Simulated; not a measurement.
Rows from a G0W0 calculation on WS2 (2H monolayer) (G0W0 on PBEsol, plane waves, PAW; 9×9×1 mesh, 200 empty bands, screening to 50 eV), in eV. Spin-orbit coupling is left out.

```
row      Σx     Σc     Vxc     Z
  A  -12.03  -4.01  -16.99  0.75
  B  -18.84   0.68  -18.25  0.75
  C  -19.50   1.50  -18.03  0.74
  D  -15.85  -3.30  -20.13  0.75
  E  -13.16  -3.35  -17.37  0.76
  F  -14.72  -3.91  -19.59  0.74
```

Which rows are filled states and which are empty ones, and how can one tell?

Filled: B and C. Empty: A, D, E and F. The sign of Σc tells: for a filled state bare exchange, which holds its interaction with itself, lies below Vxc (Σx − Vxc is -0.6 eV or lower here) and screening gives part back as a positive Σc. For an empty state Σx lies above Vxc (+4.2 eV or more) and the Coulomb hole leaves Σc negative.

The run (G0W0, PBEsol, WS2, 3 atoms, k-mesh 9×9×1, cutoff 420 eV, 200 empty bands, screening cutoff 50 eV, contour deformation) took 28 s on 1 × NVIDIA H100 80GB HBM3 (shared by up to 6 runs) with 3 threads of AMD EPYC 7R13 (Zen 3), shared host.

[Paths, hosts, dates, memory and timing lines, banners, echoed tables and standing remarks are left out of the program output.]

[Logs are printed without paths, hosts, clocks, repeated set-up lines and the standing remarks that a program may print on its own settings, such as how far it seeks lower states.]

[Runs of the session that timed out or met a known fault of the program may be left out.]

[Cells called generated may have been cut or substituted from an entry of the Crystallography Open Database or the Materials Project.]

[Hosts, paths, dates, database ids (printed as entryN), source tags and the programs' standing remarks are cut or masked in the printed files.]
